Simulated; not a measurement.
# Quasiparticle gap of Ti2CO2/Ti2CO2 (MXene bilayer), part 2 of 2

Aim: the quasiparticle gap of Ti2CO2/Ti2CO2 (MXene bilayer), starting from HSE06.

HSE06, then G0W0 on it, plane waves, PAW. Known limits of the many-body steps: finite bands, screening cutoff and k mesh; no spin-orbit coupling in G0W0; screening cutoff under 40 eV.

So far. Step 2 (The starting point: HSE06): Over mesh and listed points the gap is 0.982 eV, from k = Γ to k = (0.500, 0.000, 0.000). The least direct gap found is 1.514 eV, at k = Γ. The program's warnings for this run: metallic iterate.

In doubt: masses and optical values from hybrid runs of this build are listed as unsure (step 3), which bears on the screening that GW takes from such a start.

## 3. The quasiparticle correction

G0W0 replaces the xc potential by a self-energy built once from the orbitals of the start. Levels are corrected in the window of bands that the input names, at points of the mesh.

This step: G0W0 on HSE06, plane waves, PAW; PAW set soft_1.

input.yaml

```yaml
crystal:
  lattice:
    - [2.9826688811, 0.0, 0.0]
    - [-1.4913344405, 2.5830670221, 0.0]
    - [0.0, 0.0, 46.4]
  atoms:
    - { symbol: C, position: [0.0, 0.0, 0.4225925787] }
    - { symbol: Ti, position: [0.3333333333, 0.6666666667, 0.4504337059] }
    - { symbol: Ti, position: [0.6666666667, 0.3333333333, 0.394745721] }
    - { symbol: O, position: [0.6666666667, 0.3333333333, 0.469926986] }
    - { symbol: O, position: [0.3333333333, 0.6666666667, 0.375140669] }
    - { symbol: C, position: [0.3333333333, 0.6666666667, 0.5774074213] }
    - { symbol: Ti, position: [0.6666666667, 0.3333333333, 0.605254279] }
    - { symbol: Ti, position: [0.0, 0.0, 0.5495662941] }
    - { symbol: O, position: [0.0, 0.0, 0.624859331] }
    - { symbol: O, position: [0.6666666667, 0.3333333333, 0.530073014] }
  periodic: [true, true, false]
kpoints:
  mp_grid: { grid: [6, 6, 1] }
hamiltonian:
  xc: hse06
  pseudopotentials: { kind: paw, paw: { folder: soft_1 } }
scf:
  occupations: { method: fixed }
gw:
  n_empty_bands: 153
  ecut_chi: 33
  qp_bands: [v3, c3]
  qp_kpoints: band_edges
  screening: { model: contour_deformation }
```

Run with:

```sh
> dft run input.yaml --threads 4 --pin off --max-ram 17510MiB --backend cpu --events-out ev --progress --plain --runs-dir out
```

Numbers of over 12 decimals in the logs are rounded to 6 here.

Log:

```text
[...]
Crystal: 10 atoms, lattice volume = 357.486 Å³
Basis set: ecut = 420 eV, 6815 PW (Γ)
Bands: 50, of which v1, the nominal top of the filled ones, is band 40 counted from 1 (39 counted from 0)
Symmetry: 12 space group operations
[...]
k-points: 7 of 36
[...]
SCF iter  12: F=-12780.625154 eV  HF=-12780.625156 eV  |F-HF|=1.15e-6  |Δ(HF+E_count)|=   1.71e-5  Δρ=2.85e-5  dr2=2.73e-6  ethr=1.43e-7  ⟨swp⟩=3.0  Hψ=798  notcnv=0
SCF 1 stopped early in 12 iterations: F = -12780.625154 eV  dr2 = 2.73e-6
[...]
Frozen-core exchange: fock
SCF iter   1: F=—  HF=-12778.689688 eV  |F-HF|=—  |Δ(HF+E_count)|=         —  Δρ=1.77e-2  dr2=1.59e0  ethr=3.41e-8  ⟨swp⟩=11.1  Hψ=2769  notcnv=0
[...]
SCF iter   8: F=-12778.352009 eV  HF=-12778.352021 eV  |F-HF|=1.18e-5  |Δ(HF+E_count)|=   1.86e-5  Δρ=7.02e-5  dr2=3.12e-5  ethr=3.41e-8  ⟨swp⟩=4.1  Hψ=1144  notcnv=0
SCF 2 stopped early in 8 iterations: F = -12778.352009 eV  dr2 = 3.12e-5
hybrid outer 1: dexx = +9.547e-2 eV, tail = 2.86e-4 eV
[...]
Frozen-core exchange: fock
SCF iter   1: F=—  HF=-12778.350284 eV  |F-HF|=—  |Δ(HF+E_count)|=         —  Δρ=1.41e-4  dr2=1.10e-4  ethr=1.79e-6  ⟨swp⟩=3.9  Hψ=909  notcnv=0
[...]
SCF iter   2: F=—  HF=-12778.350263 eV  |F-HF|=—  |Δ(HF+E_count)|=   2.13e-5  Δρ=2.27e-5  dr2=2.78e-6  ethr=1.42e-9  ⟨swp⟩=4.7  Hψ=2062  notcnv=0
eigensolver tolerance schedule: the retry pair's looser diagonalisation over-reported the residual by 0.12 of it (diagonalisation noise at 0.12 of the residual, at the tolerance the schedule requests for it); recorded, not acted on — ethr = c·dr2/N_el stays at c = 1.0e-1
SCF iter   3: F=—  HF=-12778.350283 eV  |F-HF|=—  |Δ(HF+E_count)|=   1.96e-5  Δρ=1.63e-5  dr2=1.08e-6  ethr=1.27e-9  ⟨swp⟩=6.0  Hψ=1290  notcnv=0
[...]
SCF iter   7: F=-12778.350284 eV  HF=-12778.350284 eV  |F-HF|=5.17e-9  |Δ(HF+E_count)|=   1.45e-8  Δρ=1.36e-6  dr2=4.94e-8  ethr=1.67e-11  ⟨swp⟩=4.0  Hψ=1025  notcnv=0
SCF 3 converged in 7 iterations: F = -12778.350284 eV  dr2 = 4.94e-8
[...]
NSCF: frozen V_eff on 7 k-points
Exchange-term sweep: 0 of 7 (spin, k) points
Exchange-term sweep: 1 of 7 (spin, k) points
Exchange-term sweep: 2 of 7 (spin, k) points
Exchange-term sweep: 3 of 7 (spin, k) points
Exchange-term sweep: 4 of 7 (spin, k) points
Exchange-term sweep: 5 of 7 (spin, k) points
Exchange-term sweep: 6 of 7 (spin, k) points
Exchange-term sweep: 7 of 7 (spin, k) points
G₀W₀ screening: q 1/7
[... further progress lines ...]
[...]
Free energy (F): -12778.350286 eV
Frozen-core exchange: fock
[...]
Internal energy: -12778.350286 eV  (E = F + TS)
E sigma→0 (E₀):  -12778.350286 eV
Fermi energy:    -6.330669 eV
[...]
--- Band table (eV; the first three rows and the last of 7) ---
  k-point 0: bands = [... 36 lower, -6.3505, -6.3505, -6.3307, -6.3307, -4.8165, -4.8165, -4.8146, -4.8146, ... 1 higher]
  k-point 1: bands = [... 36 lower, -7.6997, -7.5232, -7.4645, -7.4524, -4.8137, -4.7738, -3.9520, -3.9427, ... 1 higher]
  k-point 2: bands = [... 36 lower, -8.5688, -8.5314, -8.1458, -8.1377, -5.1559, -5.1070, -3.5126, -3.5068, ... 1 higher]
  k-point 6: bands = [... 36 lower, -10.0093, -9.8246, -9.8246, -9.5812, -4.1390, -4.1390, -3.6068, -3.6068, ... 1 higher]
  the weakly bound empty levels are not read free of the cell's end (exact_exchange)
  guard bands above this table: 5 of the run's 50 bands. The solve was not asked for them (output.publish_guard_bands: true or output.eigenvalues: true publishes all)
--- G₀W₀: contour deformation, 7 samples at zero and on the imaginary axis and 2 off it, 36 q-points, 153 empty bands' worth ---
  eigenvalues of the whole cell's RPA ε∞ on this k-mesh (on a slab, of 1 + 4πα/V) = 1.2190, 5.2907, 5.2907; static W/v taken at q = 0 is 0.340836
  gw.qp_kpoints: band_edges: 5 of 7 stored k-points solved, in 1 pass; an edge of the gap read off the rows below is read off those points alone
    valence top: of the k-points left out ik 4 came nearest to being solved in a further pass, in band 40 (counted from 1, as in the quasiparticle table): it holds the edge there only if its correction is more favourable than any solved in that band by at least 1.901 eV; those differ by 0.083 eV
    conduction bottom: of the k-points left out ik 4 came nearest to being solved in a further pass, in band 41 (counted from 1, as in the quasiparticle table): it holds the edge there only if its correction is more favourable than any solved in that band by at least 0.691 eV; those differ by 0.222 eV
  `?` marks the rows in doubt; gw_qp.tsv's column doubts and the gw_qp event give each row's grounds
    ik  band        ε_KS         Σx   Σc(E_QP)       V_xc       Z   E_QP_lin       E_QP  E_QP is
     0    38     -6.3505   -19.6471     1.9063   -18.6200  0.7532    -5.4886    -5.4714  root
     0    39     -6.3307   -19.6756     1.9079   -18.6498  0.7535    -5.4657    -5.4485  root
     0    40     -6.3307   -19.6756     1.9079   -18.6498  0.7535    -5.4657    -5.4485  root
     0    41     -4.8165   -13.1888    -5.2499   -19.6261  0.7273    -3.5329    -3.6291  root
     0    42     -4.8165   -13.1888    -5.2499   -19.6261  0.7273    -3.5329    -3.6291  root
     0    43     -4.8146   -13.1875    -5.2539   -19.6284  0.7272    -3.5312    -3.6276  root
     1    38     -7.5232   -21.2474     2.8523   -19.1766  0.7470    -6.7570    -6.7417  root
     1    39     -7.4645   -18.9404     1.6274   -18.2224  0.7440    -6.5746    -6.5551  root
     1    40     -7.4524   -18.9583     1.6237   -18.2455  0.7441    -6.5610    -6.5414  root
     1    41     -4.8137   -13.0910    -4.9439   -19.1178  0.7304    -3.6589    -3.7308  root
     1    42     -4.7738   -13.2224    -4.9227   -19.2320  0.7292    -3.6125    -3.6870  root
     1    43     -3.9520   -13.2474    -5.7595   -20.1596  0.7133    -2.7049    -2.7992  root
     2    38     -8.5314   -20.7788     2.8432   -18.7671  0.7366    -7.7188    -7.6999  root
     2    39     -8.1458   -19.1876     2.1676   -17.9164  0.7401    -7.2698    -7.2493  root
     2    40     -8.1377   -19.2080     2.1691   -17.9352  0.7403    -7.2618    -7.2414  root
     2    41     -5.1559   -13.3282    -4.4007   -18.7387  0.7368    -4.0862    -4.1462  root ?
     2    42     -5.1070   -13.4400    -4.3855   -18.8386  0.7356    -4.0336    -4.0938  root
     2    43     -3.5126   -13.4529    -6.1006   -20.7593  0.7061    -2.1977    -2.3068  root ?
     3    38     -8.6136   -20.9416     3.1194   -18.5927  0.7378    -7.8595    -7.8430  root
     3    39     -8.1447   -19.5792     2.4682   -17.9711  0.7419    -7.3038    -7.2847  root
     3    40     -8.1344   -19.6119     2.4742   -17.9970  0.7422    -7.2940    -7.2750  root
     3    41     -5.3482   -13.3565    -4.2473   -18.5692  0.7394    -4.3127    -4.3829  root
     3    42     -5.2867   -13.5167    -4.2019   -18.6856  0.7382    -4.2496    -4.3196  root
     3    43     -3.6561   -12.9343    -5.9600   -19.9764  0.7094    -2.4926    -2.5742  root
     6    38     -9.8246   -22.3382     3.6349   -19.4963  0.7151    -9.0510    -9.0316  root
     6    39     -9.8246   -22.3382     3.6349   -19.4963  0.7151    -9.0510    -9.0316  root
     6    40     -9.5812   -23.0955     3.7172   -20.2067  0.7216    -8.7734    -8.7528  root
     6    41     -4.1390   -13.2406    -5.6587   -20.0472  0.7185    -2.8980    -2.9912  root
     6    42     -4.1390   -13.2406    -5.6587   -20.0472  0.7185    -2.8980    -2.9912  root
     6    43     -3.6068   -12.7180    -6.1929   -20.0349  0.7077    -2.3955    -2.4827  root
```

Wall time 5.9 min (4 threads of Arm Neoverse V1, shared host); peak memory 8.8 GiB.

Numbers from this step:

| Property | Result |
| --- | --- |
| bands summed | 193 |
| plane waves in the screening matrix | 193 |
| q-points in the mesh | 36 |
| G0W0 gap over the corrected points | 1.066 eV |
| k of the valence top | 0, 0, 0 |
| k of the conduction bottom | 0, -0.5, 0 |
| starting gap on the mesh | 0.9824 eV |
| Z at the valence top | 0.7535 |
| Z at the conduction bottom | 0.7394 |
| least direct G0W0 gap over the corrected points | 1.819 eV |

Over 5 of 7 irreducible mesh points the G0W0 gap is 1.066 eV, from k = Γ to k = (0.000, -0.500, 0.000). The HSE06 gap of this run on the mesh is 0.982 eV. The two states that bound the G0W0 gap lie that far apart at the start, so the correction of the gap is 1.066 − 0.982 = +0.084 eV. The program's warnings for this run: metallic iterate. The program marks 2 of the 30 corrected levels as in doubt (Σc rises, energies apart), neither edge state among them.

Labels follow the order of the start: v1 is the top filled band, c1 the lowest empty one; levels that stay degenerate share a row, the window can cut a multiplet, doubted levels are not marked in this list, bands outside the window were not corrected, and the list may be a part of the corrected levels. Levels before and after the correction, in eV, zero at the valence-band top of each column:

|  | conduction bottom | valence top |
| --- | --- | --- |
| HSE06 | 0.98 | 0.00 |
| G0W0 | 1.07 | 0.00 |

|  | level | occupation | energy (eV) |
| --- | --- | --- | --- |
| HSE06 | Γ v3 | 2 | -0.020 |
| HSE06 | Γ v2-v1 | 2 | 0.000 |
| HSE06 | Γ c1-c3 | 0 | 1.514 |
| HSE06 | (0 -0.5 0) v3 | 2 | -2.283 |
| HSE06 | (0 -0.5 0) v2 | 2 | -1.814 |
| HSE06 | (0 -0.5 0) v1 | 2 | -1.804 |
| HSE06 | (0 -0.5 0) c1 | 0 | 0.982 |
| HSE06 | (0 -0.5 0) c2 | 0 | 1.044 |
| HSE06 | (0 -0.5 0) c3 | 0 | 2.675 |
| G0W0 | Γ v3 | 2 | -0.023 |
| G0W0 | Γ v2-v1 | 2 | 0.000 |
| G0W0 | Γ c1-c3 | 0 | 1.819 |
| G0W0 | (0 -0.5 0) v3 | 2 | -2.394 |
| G0W0 | (0 -0.5 0) v2 | 2 | -1.836 |
| G0W0 | (0 -0.5 0) v1 | 2 | -1.826 |
| G0W0 | (0 -0.5 0) c1 | 0 | 1.066 |
| G0W0 | (0 -0.5 0) c2 | 0 | 1.129 |
| G0W0 | (0 -0.5 0) c3 | 0 | 2.874 |

The parts of the quasiparticle energy for the two states that bound the G0W0 gap, in eV on the run's own scale (QP = start + Σx + Σc − Vxc, with Σc at the quasiparticle energy):

| edge | k | band | start | Σx | Σc | Vxc | Z | QP |
| --- | --- | --- | --- | --- | --- | --- | --- | --- |
| valence top | Γ | 39 | −6.331 | −19.676 | 1.908 | −18.650 | 0.753 | −5.449 |
| conduction bottom | (0.000, -0.500, 0.000) | 41 | −5.348 | −13.357 | −4.247 | −18.569 | 0.739 | −4.383 |

For a hybrid start, Vxc holds its share of exact exchange.

## 4. Side by side

Each gap is the least one over the points named; times are wall times on shared hosts, not benchmarks. A G0W0 time includes the run's own self-consistent start. Runs with listed points see these and the mesh alone, so an edge that moves elsewhere is missed. Symmetry makes (0.500, 0.000, 0.000) and (0.000, -0.500, 0.000) one point.

| level | mesh | files, cutoff | bands summed, screening | points | gap (eV) | valence top | conduction bottom | least direct gap (eV) | time |
| --- | --- | --- | --- | --- | --- | --- | --- | --- | --- |
| HSE06 | 6×6×1 | soft_1 PAW, 420 eV | - | mesh and listed points | 0.982 | Γ | (0.500, 0.000, 0.000) | 1.514 | 2.5 min |
| G0W0@HSE06 | 6×6×1 | soft_1 PAW, 420 eV | 193, 33 eV | 5 of 7 irreducible mesh points | 1.066 | Γ | (0.000, -0.500, 0.000) | 1.819 | 5.9 min |

## 5. Outcome

```json
{
  "HSE06 gap over mesh and listed points": "0.982 eV, from k = Γ to k = (0.500, 0.000, 0.000)",
  "G0W0@HSE06 gap over 5 of 7 irreducible mesh points": "1.066 eV, from k = Γ to k = (0.000, -0.500, 0.000)",
  "GW settings": "6×6×1 mesh, 153 empty bands, screening to 33 eV, PAW set soft_1 files",
  "known limits": "finite bands, screening cutoff and k mesh; no spin-orbit coupling in G0W0; screening cutoff under 40 eV"
}
```

Over 5 of 7 irreducible mesh points the G0W0 gap is 1.066 eV, from k = Γ to k = (0.000, -0.500, 0.000). The HSE06 gap of this run on the mesh is 0.982 eV. The two states that bound the G0W0 gap lie that far apart at the start, so the correction of the gap is 1.066 − 0.982 = +0.084 eV. The valence state moves by −5.449 − (−6.331) = +0.882 eV and the conduction state by −4.383 − (−5.348) = +0.965 eV, on the run's own scale; how far single levels stand from their limit in bands is not shown. Both edges that HSE06 shows over mesh and listed points lie at k points where levels were corrected. Levels at other points were not corrected, so a lower G0W0 gap elsewhere in the zone is not ruled out. No second run with other bands and screening cutoff is shown, so the distance to the basis limit is not known. On another start, G0W0@PBEsol runs of this series (6×6×1 mesh, soft_1 PAW; not shown as steps) give 0.943 eV with 173 bands and 30 eV and 0.984 eV with 371 bands and 55 eV. The program doubts an edge level of G0W0@PBEsol with 173 bands (6×6×1, soft_1 PAW). The program doubts an edge level of G0W0@PBEsol with 371 bands (6×6×1, soft_1 PAW). G0W0 on other starts in this series, not shown as steps and not all at these settings: 0.943 eV on PBEsol (6×6×1, soft_1 PAW, 173 bands, 30 eV). The program doubts an edge level of G0W0@PBEsol with 173 bands (6×6×1, soft_1 PAW). Two runs of this series at another level, not shown as steps, test spin-orbit coupling. PBEsol+SOC against PBEsol: 0.201 − 0.209 = −0.008 eV, with the same mesh, set of files (read in its fully relativistic form for the spin-orbit run) and cutoff, and both edges at the same k points. The spin-orbit run sees mesh and listed points alone, so its gap is an upper bound: the coupling can move an edge off these points, and the change over the zone, its sign included where it is small, is not known. What spin-orbit coupling does to the G0W0 levels was not computed, so no sum with the G0W0 gap is formed. For the G0W0 step: the program's warnings for this run: metallic iterate. The program marks 2 of the 30 corrected levels as in doubt (Σc rises, energies apart), neither edge state among them. The G0W0 runs are scalar-relativistic. No pair of G0W0 runs that differ in the mesh alone is shown (6×6×1 is a supercell whose nearest images lie 18 Å apart), so the error from the mesh is not known here. G0W0 is shown with one set of atomic data (soft_1 PAW), so the error from the files is not known here. A screening cutoff under 40 eV is crude: G0W0@HSE06 with 193 bands at 33 eV.

[Paths, hosts, dates, memory and timing lines, banners, echoed tables and standing remarks are left out of the program output.]

[Logs are printed without paths, hosts, clocks, repeated set-up lines and the standing remarks that a program may print on its own settings, such as how far it seeks lower states.]

[Runs of the session that timed out or met a known fault of the program may be left out.]

[Cells called generated may have been cut or substituted from an entry of the Crystallography Open Database or the Materials Project.]

[Hosts, paths, dates, database ids (printed as entryN), source tags and the programs' standing remarks are cut or masked in the printed files.]
